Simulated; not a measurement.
## How much does Cd in Ru(0001), 2x2 scatter?

The cell holds 64 atoms: 63 Ru and 1 Cd. Its edges and angles: a = 5.412 Å, b = 5.412 Å, c = 34.255 Å, α = 90.0°, β = 90.0°, γ = 120.0°. It derives from Ru. Regions: lead, 40 atoms (40 Ru); scattering region, 24 atoms (23 Ru and 1 Cd). The structure is stacked along c, and the current runs across the ab planes.

* method: plane-wave DFT, PBE, PAW files; relaxation with the lead's layers held; PAW set soft_1 (and 2 further levels or steps)
* program: unnamed code
* settings of one run: cutoff 420 eV, 5×5×1 k-mesh, Fermi-Dirac occupations, smearing width 0.1 eV, face Ru(0001), defect Cd, site substitutional, lateral cell 2x2, PAW set soft 1
* cost: 3 runs, 10 min in all on 4 threads of Intel Xeon Platinum 8488C (Sapphire Rapids), shared host (the runs of this entry)
* notes: The program’s warnings: symmetry narrowed by constraints.
* share of channels that pass, rigid: 0.553
* area resistance, rigid: 0.447 fΩ m²
* resistivity per at.% from the area resistance, times 3/4, rigid: 6.26 µΩ cm
* share of channels that pass, relaxed: 0.523
* area resistance, relaxed: 0.545 fΩ m²
* resistivity per at.% from the area resistance, times 3/4, relaxed: 7.63 µΩ cm

The plane of defects adds 0.54 fΩ m². Scaled to one atomic per cent that is 10 µΩ cm as it stands and 7.6 with the factor 3/4 for isotropic scattering on a spherical Fermi surface; with the reflection in place of the resistance taken as linear in the density it would be 4.0. These are rough estimates of the dilute value, not bounds. One Cd in each 2x2 cell reflects 48 % of the lead's channels.

[Hosts, paths, dates, database ids (printed as entryN), source tags and the programs' standing remarks are cut or masked in the printed files.]
